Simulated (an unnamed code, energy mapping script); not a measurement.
# Spin model of ScNiO2 in the infinite layer structure from collinear orders, part 2 of 3

How strongly do the moments of ScNiO2 in the infinite layer structure couple under PBE+U with a computed U? The plan is to run several orders and fit a Heisenberg model.

PBE with U on Ni d by linear response, ortho-atomic projectors; plane waves, U on orthogonalised atomic orbitals unless named otherwise, collinear spin, no spin–orbit coupling.

So far. Step 4 (Parallel start in cell A (8 atoms)): The run ends ferromagnetic.

**5. Compensated +− start in cell A (8 atoms)**

Level of this step: PBE with U = 7.66 eV on Ni d, ortho-atomic projectors (unnamed code).

This order reverses 2 of the 2 neighbours at 2.88 Å, 0 of the 4 neighbours at 3.83 Å and 8 of the 8 neighbours at 4.79 Å, counted for an average magnetic atom.

Input file input.yaml:

```yaml
crystal:
  lattice:
    - [3.830613561, 0.0, 0.0]
    - [0.0, 3.830613561, 0.0]
    - [0.0, 0.0, 5.764666698]
  atoms:
    - { symbol: Sc, position: [0.5, 0.5, 0.25] }
    - { symbol: Sc, position: [0.5, 0.5, 0.75] }
    - { symbol: Ni, position: [0.0, 0.0, 0.0], spin: 2.0 }
    - { symbol: Ni, position: [0.0, 0.0, 0.5], spin: -2.0 }
    - { symbol: O, position: [0.5, 0.0, 0.0] }
    - { symbol: O, position: [0.5, 0.0, 0.5] }
    - { symbol: O, position: [0.0, 0.5, 0.0] }
    - { symbol: O, position: [0.0, 0.5, 0.5] }
magnetization:
  spin_polarized: true
kpoints:
  mp_grid: { grid: [10, 10, 6] }
hamiltonian:
  xc: pbe
  hubbard:
    sites:
      - { species: Ni, l: d, u_eff: 7.66 }
      - { site: 2, l: d, u_eff: 7.66, starting_ns: [{ spin: up, occupation_matrix: ni2_major }, { spin: down, occupation_matrix: ni2_minor }] }
      - { site: 3, l: d, u_eff: 7.66, starting_ns: [{ spin: up, occupation_matrix: ni2_minor }, { spin: down, occupation_matrix: ni2_major }] }
    projectors: ortho-atomic
    occupation_matrices:
      ni2_major:
        matrix:
          - [0.937, 0.0, 0.0, 0.0, 0.0]
          - [0.0, 0.983, 0.0, 0.0, 0.0]
          - [0.0, 0.0, 0.983, 0.0, 0.0]
          - [0.0, 0.0, 0.0, 0.907, 0.0]
          - [0.0, 0.0, 0.0, 0.0, 0.986]
      ni2_minor:
        matrix:
          - [0.913, 0.0, 0.0, 0.0, 0.0]
          - [0.0, 0.978, 0.0, 0.0, 0.0]
          - [0.0, 0.0, 0.978, 0.0, 0.0]
          - [0.0, 0.0, 0.0, 0.136, 0.0]
          - [0.0, 0.0, 0.0, 0.0, 0.983]
scf:
  occupations: { method: fermi_dirac, width: 0.05 }
output:
  eigenvalues: true
```

Launch:

```sh
$ dft run input.yaml --threads 4 --pin off --max-ram 8192MiB --backend cpu --events-out ev --progress --plain --runs-dir out
```

Numbers of over 12 decimals in the logs are rounded to 6 here.

Log:

```text
[...]
Crystal: 8 atoms, lattice volume = 84.588 Å³
Basis set: ecut = 420 eV, 1651 PW (Γ)
Bands: 52, of which v1, the nominal top of the filled ones, is band 41 counted from 1 (40 counted from 0)
Symmetry: 16 space group operations
[...]
k-points: 84 of 600
[...]
Starting moments: Σ|m| = 4 μB on 2 of 8 sites
[...]
SCF iter   1: F=—  HF=-18228.196058 eV  |F-HF|=—  |Δ(HF+E_count)|=         —  Δρ=1.47e-1 (↑1.47e-1 ↓1.47e-1)  dr2=3.50e1  dr2_m=5.51e0  M=0.000 μB ∫|m|=1.808 μB  β_m=0.30  ethr=3.10e-3  ⟨swp⟩=5.3  Hψ=13228  notcnv=0  defer=3
[...]
SCF iter  15: F=-18221.517563 eV  HF=-18221.517563 eV  |F-HF|=3.71e-10  |Δ(HF+E_count)|=   1.88e-8  Δρ=1.22e-6 (↑1.22e-6 ↓1.22e-6)  dr2=2.20e-9  dr2_m=5.78e-10  M=0.000 μB ∫|m|=1.858 μB  ethr=1.22e-10  ⟨swp⟩=9.3  Hψ=13458  notcnv=0
SCF 1 converged in 15 iterations: F = -18221.517563 eV  dr2 = 2.20e-9
[...]
SCF converged after 15 iterations
Magnetization: 0.0000 μB (41.0000 up, 41.0000 down)
Absolute magnetization: 1.8561 μB (∫|ρ↑−ρ↓|, with the PAW one-centre terms)
[...]
Per-site moments (μB) at R_I (Å): [(1.765457483897876e-18, 0.988741), (-1.787319393430922e-18, 0.988741), (0.795831, 0.790064), (-0.795831, 0.790064), (-0.020642, 0.790064), (0.020642, 0.790064), (-0.020642, 0.790064), (0.020642, 0.790064)]
Free energy (F): -18221.517563 eV
[...]
Internal energy: -18221.504703 eV  (E = F + TS)
E sigma→0 (E₀):  -18221.511133 eV
Entropy (-TS):   -0.012860 eV (-1.608 meV/atom)
Fermi energy:    13.536586 eV
[...]
--- Specified on-site occupations, and those of the state reported ---
  electrons in the specified blocks: 17.5680 specified, 17.5674 found
[...]
--- Band table (eV; the first three rows and the last of 168) ---
  k-point 0 ↑: bands = [... 37 lower, 10.3390, 10.3390, 10.9891, 11.5558, 12.6344, 15.2031, 15.3136, 15.3583, ... 7 higher]
  k-point 1 ↑: bands = [... 37 lower, 10.3488, 10.3488, 10.7169, 11.4837, 12.8596, 15.2098, 15.3057, 15.5753, ... 7 higher]
  k-point 2 ↑: bands = [... 37 lower, 10.3451, 10.3451, 10.3479, 11.2978, 13.4915, 15.2282, 15.2849, 15.4868, ... 7 higher]
  k-point 83 ↓: bands = [... 37 lower, 11.4908, 11.8684, 11.8684, 14.9009, 15.1047, 15.2027, 15.2352, 15.2414, ... 7 higher]
Occupation matrices written to <dir>
```

Elapsed: 8.1 s, on 4 threads of Arm Neoverse V2, shared host; peak memory 0.85 GiB; 31 s of CPU time.

Spin moment in the sphere by atom:

```csv
atom,spin moment in the sphere (μB)
Sc1,0.000
Sc2,0.000
Ni3,0.796
Ni4,-0.796
O5,-0.021
O6,0.021
O7,-0.021
O8,0.021
```

The run ends antiferromagnetic, 0.49 meV a magnetic atom below the parallel order of its cell (energies taken at zero occupation width, not the printed F).

**6. Parallel start in cell B (8 atoms)**

The parallel order again, as the reference for this cell.

This run holds the same structure in another cell (a 3.831 → 2.882 Å, c 5.765 → 7.661 Å).

Input file input.yaml:

```yaml
crystal:
  lattice:
    - [0.0, 0.0, 2.882333349]
    - [3.830613561, 0.0, 0.0]
    - [0.0, 7.661227122, 0.0]
  atoms:
    - { symbol: Sc, position: [0.5, 0.5, 0.25] }
    - { symbol: Sc, position: [0.5, 0.5, 0.75] }
    - { symbol: Ni, position: [0.0, 0.0, 0.0], spin: 2.0 }
    - { symbol: Ni, position: [0.0, 0.0, 0.5], spin: 2.0 }
    - { symbol: O, position: [0.0, 0.5, 0.0] }
    - { symbol: O, position: [0.0, 0.5, 0.5] }
    - { symbol: O, position: [0.0, 0.0, 0.25] }
    - { symbol: O, position: [0.0, 0.0, 0.75] }
magnetization:
  spin_polarized: true
kpoints:
  mp_grid: { grid: [12, 10, 5] }
hamiltonian:
  xc: pbe
  hubbard:
    sites:
      - { species: Ni, l: d, u_eff: 7.66 }
      - { site: 2, l: d, u_eff: 7.66, starting_ns: [{ spin: up, occupation_matrix: ni2_major }, { spin: down, occupation_matrix: ni2_minor }] }
      - { site: 3, l: d, u_eff: 7.66, starting_ns: [{ spin: up, occupation_matrix: ni2_major }, { spin: down, occupation_matrix: ni2_minor }] }
    projectors: ortho-atomic
    occupation_matrices:
      ni2_major:
        matrix:
          - [0.937, 0.0, 0.0, 0.0, 0.0]
          - [0.0, 0.983, 0.0, 0.0, 0.0]
          - [0.0, 0.0, 0.983, 0.0, 0.0]
          - [0.0, 0.0, 0.0, 0.907, 0.0]
          - [0.0, 0.0, 0.0, 0.0, 0.986]
      ni2_minor:
        matrix:
          - [0.913, 0.0, 0.0, 0.0, 0.0]
          - [0.0, 0.978, 0.0, 0.0, 0.0]
          - [0.0, 0.0, 0.978, 0.0, 0.0]
          - [0.0, 0.0, 0.0, 0.136, 0.0]
          - [0.0, 0.0, 0.0, 0.0, 0.983]
scf:
  occupations: { method: fermi_dirac, width: 0.05 }
output:
  eigenvalues: true
```

Log:

```text
[...]
Crystal: 8 atoms, lattice volume = 84.588 Å³
Basis set: ecut = 420 eV, 1629 PW (Γ)
Bands: 52, of which v1, the nominal top of the filled ones, is band 41 counted from 1 (40 counted from 0)
Symmetry: 16 space group operations
[...]
k-points: 126 of 600
[...]
Starting moments: Σ|m| = 4 μB on 2 of 8 sites
[...]
k-point 1 ↑: bands = [... 37 lower, 10.6534, 11.0895, 11.0974, 11.5243, 11.9716, 12.6982, 13.3958, 15.2186, ... 7 higher]
  k-point 2 ↑: bands = [... 37 lower, 10.9181, 11.0542, 11.3524, 11.3846, 11.7238, 12.9378, 13.1987, 15.2749, ... 7 higher]
  k-point 125 ↓: bands = [... 37 lower, 11.5688, 12.5430, 12.6456, 13.8068, 14.4421, 15.0933, 15.2173, 15.8099, ... 7 higher]
Occupation matrices written to <dir>
[key lines of the parts left out:]
SCF converged after 15 iterations
Magnetization: 1.5484 μB (41.7742 up, 40.2258 down)
Free energy (F): -18221.516480 eV
Fermi energy:    13.537237 eV
```

It took 23 s on 4 threads; peak memory 1.1 GiB; 90 s of CPU time.

The run ends ferromagnetic. For each magnetic atom its energy differs from the parallel run of the first cell by 0.00 meV, an error that one common reference would have brought in.

**7. Order 4: compensated +−, cell B of 8 atoms**

This order reverses 0 of the 2 neighbours at 2.88 Å, 2 of the 4 neighbours at 3.83 Å and 4 of the 8 neighbours at 4.79 Å, counted for an average magnetic atom.

input.yaml: that of step 6 with these lines changed.

```diff
@@ -9,3 +9,3 @@
     - { symbol: Ni, position: [0.0, 0.0, 0.0], spin: 2.0 }
-    - { symbol: Ni, position: [0.0, 0.0, 0.5], spin: 2.0 }
+    - { symbol: Ni, position: [0.0, 0.0, 0.5], spin: -2.0 }
     - { symbol: O, position: [0.0, 0.5, 0.0] }
@@ -24,3 +24,3 @@
       - { site: 2, l: d, u_eff: 7.66, starting_ns: [{ spin: up, occupation_matrix: ni2_major }, { spin: down, occupation_matrix: ni2_minor }] }
-      - { site: 3, l: d, u_eff: 7.66, starting_ns: [{ spin: up, occupation_matrix: ni2_major }, { spin: down, occupation_matrix: ni2_minor }] }
+      - { site: 3, l: d, u_eff: 7.66, starting_ns: [{ spin: up, occupation_matrix: ni2_minor }, { spin: down, occupation_matrix: ni2_major }] }
     projectors: ortho-atomic
```

Log:

```text
[...]
Crystal: 8 atoms, lattice volume = 84.588 Å³
Basis set: ecut = 420 eV, 1629 PW (Γ)
Bands: 52, of which v1, the nominal top of the filled ones, is band 41 counted from 1 (40 counted from 0)
Symmetry: 8 space group operations
[...]
k-points: 126 of 600
[...]
Starting moments: Σ|m| = 4 μB on 2 of 8 sites
[...]
k-point 1 ↑: bands = [... 37 lower, 11.0591, 11.1562, 11.2673, 12.1800, 12.6752, 13.3410, 15.1813, 15.3402, ... 7 higher]
  k-point 2 ↑: bands = [... 37 lower, 11.0781, 11.2174, 11.4954, 11.9433, 12.9074, 13.1580, 15.2304, 15.2940, ... 7 higher]
  k-point 125 ↓: bands = [... 37 lower, 11.5661, 11.7919, 12.6876, 13.7773, 13.8194, 14.4097, 15.0498, 15.1992, ... 7 higher]
Occupation matrices written to <dir>
[key lines of the parts left out:]
SCF converged after 18 iterations
Magnetization: 0.0000 μB (41.0000 up, 41.0000 down)
Free energy (F): -18221.301458 eV
Fermi energy:    13.419638 eV
```

Elapsed: 15 s, on 4 threads; peak memory 1.1 GiB.

The run ends antiferromagnetic, 109.20 meV a magnetic atom above the parallel order of its cell (energies taken at zero occupation width, not the printed F).

**8. Run 5 (parallel; cell C, 8 atoms)**

A new cell needs its own zero of energy.

This run holds the same structure in another cell (a 2.882 → 4.794 Å, b 3.831 → 4.794 Å, c 7.661 → 4.794 Å, α 90.0 → 106.1°, β 90.0 → 111.2°, γ 90.0 → 111.2°).

Input file input.yaml:

```yaml
crystal:
  lattice:
    - [3.830613561, 0.0, 2.882333349]
    - [0.0, -3.830613561, -2.882333349]
    - [0.0, 3.830613561, -2.882333349]
  atoms:
    - { symbol: Sc, position: [0.5, 0.25, 0.75] }
    - { symbol: Sc, position: [0.5, 0.75, 0.25] }
    - { symbol: Ni, position: [0.0, 0.5, 0.5], spin: 2.0 }
    - { symbol: Ni, position: [0.0, 0.0, 0.0], spin: 2.0 }
    - { symbol: O, position: [0.5, 0.75, 0.75] }
    - { symbol: O, position: [0.5, 0.25, 0.25] }
    - { symbol: O, position: [0.0, 0.25, 0.75] }
    - { symbol: O, position: [0.0, 0.75, 0.25] }
magnetization:
  spin_polarized: true
kpoints:
  mp_grid: { grid: [10, 10, 10] }
hamiltonian:
  xc: pbe
  hubbard:
    sites:
      - { species: Ni, l: d, u_eff: 7.66 }
      - { site: 2, l: d, u_eff: 7.66, starting_ns: [{ spin: up, occupation_matrix: ni2_major }, { spin: down, occupation_matrix: ni2_minor }] }
      - { site: 3, l: d, u_eff: 7.66, starting_ns: [{ spin: up, occupation_matrix: ni2_major }, { spin: down, occupation_matrix: ni2_minor }] }
    projectors: ortho-atomic
    occupation_matrices:
      ni2_major:
        matrix:
          - [0.937, 0.0, 0.0, 0.0, 0.0]
          - [0.0, 0.983, 0.0, 0.0, 0.0]
          - [0.0, 0.0, 0.983, 0.0, 0.0]
          - [0.0, 0.0, 0.0, 0.907, 0.0]
          - [0.0, 0.0, 0.0, 0.0, 0.986]
      ni2_minor:
        matrix:
          - [0.913, 0.0, 0.0, 0.0, 0.0]
          - [0.0, 0.978, 0.0, 0.0, 0.0]
          - [0.0, 0.0, 0.978, 0.0, 0.0]
          - [0.0, 0.0, 0.0, 0.136, 0.0]
          - [0.0, 0.0, 0.0, 0.0, 0.983]
scf:
  occupations: { method: fermi_dirac, width: 0.05 }
output:
  eigenvalues: true
```

Log:

```text
[...]
Crystal: 8 atoms, lattice volume = 84.588 Å³
Basis set: ecut = 420 eV, 1625 PW (Γ)
Bands: 52, of which v1, the nominal top of the filled ones, is band 41 counted from 1 (40 counted from 0)
Symmetry: 32 space group operations
[...]
k-points: 102 of 1000
[...]
Starting moments: Σ|m| = 4 μB on 2 of 8 sites
[...]
k-point 1 ↑: bands = [... 37 lower, 11.1455, 11.1924, 11.2939, 11.7221, 12.7379, 13.3477, 14.8040, 15.0440, ... 7 higher]
  k-point 2 ↑: bands = [... 37 lower, 11.0198, 11.1345, 11.2190, 11.5022, 13.1211, 14.0124, 14.5278, 15.2414, ... 7 higher]
  k-point 101 ↓: bands = [... 37 lower, 11.9592, 12.0398, 12.0398, 14.3122, 15.3096, 15.9737, 16.7589, 17.0760, ... 7 higher]
Occupation matrices written to <dir>
[key lines of the parts left out:]
SCF converged after 16 iterations
Magnetization: 1.5432 μB (41.7716 up, 40.2284 down)
Free energy (F): -18221.512874 eV
Fermi energy:    13.536912 eV
```

It took 20 s on 4 threads; peak memory 1 GiB.

The run ends ferromagnetic. For each magnetic atom its energy differs from the parallel run of the first cell by 2.25 meV, an error that one common reference would have brought in.

**9. Order 6: compensated +−, cell C of 8 atoms**

This order reverses 2 of the 2 neighbours at 2.88 Å, 4 of the 4 neighbours at 3.83 Å and 0 of the 8 neighbours at 4.79 Å, counted for an average magnetic atom.

input.yaml: that of step 8 with these lines changed.

```diff
@@ -9,3 +9,3 @@
     - { symbol: Ni, position: [0.0, 0.5, 0.5], spin: 2.0 }
-    - { symbol: Ni, position: [0.0, 0.0, 0.0], spin: 2.0 }
+    - { symbol: Ni, position: [0.0, 0.0, 0.0], spin: -2.0 }
     - { symbol: O, position: [0.5, 0.75, 0.75] }
@@ -24,3 +24,3 @@
       - { site: 2, l: d, u_eff: 7.66, starting_ns: [{ spin: up, occupation_matrix: ni2_major }, { spin: down, occupation_matrix: ni2_minor }] }
-      - { site: 3, l: d, u_eff: 7.66, starting_ns: [{ spin: up, occupation_matrix: ni2_major }, { spin: down, occupation_matrix: ni2_minor }] }
+      - { site: 3, l: d, u_eff: 7.66, starting_ns: [{ spin: up, occupation_matrix: ni2_minor }, { spin: down, occupation_matrix: ni2_major }] }
     projectors: ortho-atomic
```

Log:

```text
[...]
Crystal: 8 atoms, lattice volume = 84.588 Å³
Basis set: ecut = 420 eV, 1625 PW (Γ)
Bands: 52, of which v1, the nominal top of the filled ones, is band 41 counted from 1 (40 counted from 0)
Symmetry: 16 space group operations
[...]
k-points: 102 of 1000
[...]
Starting moments: Σ|m| = 4 μB on 2 of 8 sites
[...]
k-point 1 ↑: bands = [... 37 lower, 11.6168, 11.7367, 12.2971, 12.5885, 12.7929, 13.4130, 14.7808, 14.8362, ... 7 higher]
  k-point 2 ↑: bands = [... 37 lower, 11.4577, 11.6615, 12.1187, 12.8522, 12.9282, 14.0574, 14.9943, 15.0637, ... 7 higher]
  k-point 101 ↓: bands = [... 37 lower, 11.9362, 12.0495, 12.0495, 12.7558, 14.0950, 15.1159, 15.8172, 16.5271, ... 7 higher]
Occupation matrices written to <dir>
[key lines of the parts left out:]
SCF converged after 15 iterations
Magnetization: 0.0000 μB (41.0000 up, 41.0000 down)
Free energy (F): -18221.169693 eV
Fermi energy:    12.982641 eV
```

Run time: 10 s. Hardware: 4 threads; peak memory 0.96 GiB; 40 s of CPU time.

The run ends antiferromagnetic, 173.88 meV a magnetic atom above the parallel order of its cell (energies taken at zero occupation width, not the printed F).

**10. Order 7: parallel, cell D of 8 atoms**

The parallel order again, as the reference for this cell.

This run holds the same structure in another cell (a 4.794 → 2.882 Å, b 4.794 → 5.417 Å, c 4.794 → 5.417 Å, α 106.1 → 90.0°, β 111.2 → 90.0°, γ 111.2 → 90.0°).

Input file input.yaml:

```yaml
crystal:
  lattice:
    - [0.0, 0.0, -2.882333349]
    - [3.830613561, 3.830613561, 0.0]
    - [3.830613561, -3.830613561, 0.0]
  atoms:
    - { symbol: Sc, position: [0.5, 0.5, 0.0] }
    - { symbol: Sc, position: [0.5, 0.0, 0.5] }
    - { symbol: Ni, position: [0.0, 0.0, 0.0], spin: 2.0 }
    - { symbol: Ni, position: [0.0, 0.5, 0.5], spin: 2.0 }
    - { symbol: O, position: [0.0, 0.25, 0.25] }
    - { symbol: O, position: [0.0, 0.75, 0.75] }
    - { symbol: O, position: [0.0, 0.25, 0.75] }
    - { symbol: O, position: [0.0, 0.75, 0.25] }
magnetization:
  spin_polarized: true
kpoints:
  mp_grid: { grid: [12, 7, 7] }
hamiltonian:
  xc: pbe
  hubbard:
    sites:
      - { species: Ni, l: d, u_eff: 7.66 }
      - { site: 2, l: d, u_eff: 7.66, starting_ns: [{ spin: up, occupation_matrix: ni2_major }, { spin: down, occupation_matrix: ni2_minor }] }
      - { site: 3, l: d, u_eff: 7.66, starting_ns: [{ spin: up, occupation_matrix: ni2_major }, { spin: down, occupation_matrix: ni2_minor }] }
    projectors: ortho-atomic
    occupation_matrices:
      ni2_major:
        matrix:
          - [0.937, 0.0, 0.0, 0.0, 0.0]
          - [0.0, 0.983, 0.0, 0.0, 0.0]
          - [0.0, 0.0, 0.983, 0.0, 0.0]
          - [0.0, 0.0, 0.0, 0.907, 0.0]
          - [0.0, 0.0, 0.0, 0.0, 0.986]
      ni2_minor:
        matrix:
          - [0.913, 0.0, 0.0, 0.0, 0.0]
          - [0.0, 0.978, 0.0, 0.0, 0.0]
          - [0.0, 0.0, 0.978, 0.0, 0.0]
          - [0.0, 0.0, 0.0, 0.136, 0.0]
          - [0.0, 0.0, 0.0, 0.0, 0.983]
scf:
  occupations: { method: fermi_dirac, width: 0.05 }
output:
  eigenvalues: true
```

Log:

```text
[...]
Crystal: 8 atoms, lattice volume = 84.588 Å³
Basis set: ecut = 420 eV, 1645 PW (Γ)
Bands: 52, of which v1, the nominal top of the filled ones, is band 41 counted from 1 (40 counted from 0)
Symmetry: 32 space group operations
[...]
k-points: 70 of 588
[...]
Starting moments: Σ|m| = 4 μB on 2 of 8 sites
[...]
k-point 1 ↑: bands = [... 37 lower, 10.8307, 11.0737, 11.6554, 11.6949, 12.6906, 14.1939, 14.6427, 15.2067, ... 7 higher]
  k-point 2 ↑: bands = [... 37 lower, 11.2384, 11.4899, 11.6039, 11.6372, 12.9635, 13.9744, 14.0585, 15.2581, ... 7 higher]
  k-point 69 ↓: bands = [... 37 lower, 11.3958, 12.4081, 12.4345, 15.1522, 15.3059, 15.3219, 15.4271, 15.9856, ... 7 higher]
Occupation matrices written to <dir>
[key lines of the parts left out:]
SCF converged after 15 iterations
Magnetization: 1.5645 μB (41.7822 up, 40.2178 down)
Free energy (F): -18221.515455 eV
Fermi energy:    13.518774 eV
```

Wall time 13 s (4 threads); peak memory 0.81 GiB; 49 s of CPU time.

The run ends ferromagnetic. For each magnetic atom its energy differs from the parallel run of the first cell by 0.54 meV, an error that one common reference would have brought in.

**11. Order 8: compensated +−, cell D of 8 atoms**

This order reverses 0 of the 2 neighbours at 2.88 Å, 4 of the 4 neighbours at 3.83 Å and 8 of the 8 neighbours at 4.79 Å, counted for an average magnetic atom.

input.yaml: that of step 10 with these lines changed.

```diff
@@ -9,3 +9,3 @@
     - { symbol: Ni, position: [0.0, 0.0, 0.0], spin: 2.0 }
-    - { symbol: Ni, position: [0.0, 0.5, 0.5], spin: 2.0 }
+    - { symbol: Ni, position: [0.0, 0.5, 0.5], spin: -2.0 }
     - { symbol: O, position: [0.0, 0.25, 0.25] }
@@ -24,3 +24,3 @@
       - { site: 2, l: d, u_eff: 7.66, starting_ns: [{ spin: up, occupation_matrix: ni2_major }, { spin: down, occupation_matrix: ni2_minor }] }
-      - { site: 3, l: d, u_eff: 7.66, starting_ns: [{ spin: up, occupation_matrix: ni2_major }, { spin: down, occupation_matrix: ni2_minor }] }
+      - { site: 3, l: d, u_eff: 7.66, starting_ns: [{ spin: up, occupation_matrix: ni2_minor }, { spin: down, occupation_matrix: ni2_major }] }
     projectors: ortho-atomic
```

Log:

```text
[...]
Crystal: 8 atoms, lattice volume = 84.588 Å³
Basis set: ecut = 420 eV, 1645 PW (Γ)
Bands: 52, of which v1, the nominal top of the filled ones, is band 41 counted from 1 (40 counted from 0)
Symmetry: 16 space group operations
[...]
k-points: 70 of 588
[...]
Starting moments: Σ|m| = 4 μB on 2 of 8 sites
[...]
k-point 1 ↑: bands = [... 37 lower, 11.1722, 11.7601, 11.8035, 12.4776, 12.7128, 14.1561, 15.1766, 15.4082, ... 7 higher]
  k-point 2 ↑: bands = [... 37 lower, 11.3011, 11.6057, 11.7687, 12.5696, 12.9732, 13.9379, 15.2274, 15.5803, ... 7 higher]
  k-point 69 ↓: bands = [... 37 lower, 11.0074, 11.0566, 11.5666, 13.7587, 15.0746, 15.2299, 15.2818, 15.4150, ... 7 higher]
Occupation matrices written to <dir>
[key lines of the parts left out:]
SCF converged after 41 iterations
Magnetization: 0.0000 μB (41.0000 up, 41.0000 down)
Free energy (F): -18221.232981 eV
Fermi energy:    13.316610 eV
```

Elapsed: 18 s, on 4 threads; peak memory 0.78 GiB; 70 s of CPU time.

The run ends antiferromagnetic, 141.25 meV a magnetic atom above the parallel order of its cell (energies taken at zero occupation width, not the printed F).

(Continued in part 3 of 3.)

[Logs and program files are shortened in this print: banners, set-up blocks, solver, clock and traceback lines can be left out without a mark of their own.]

[Logs are printed without paths, hosts, clocks, repeated set-up lines and the standing remarks that a program may print on its own settings, such as how far it seeks lower states.]

[Hosts, paths, dates, database ids (printed as entryN), source tags and the programs' standing remarks are cut or masked in the printed files.]

[Where a cell is said to come from a database of computed structures, the database is the Materials Project.]
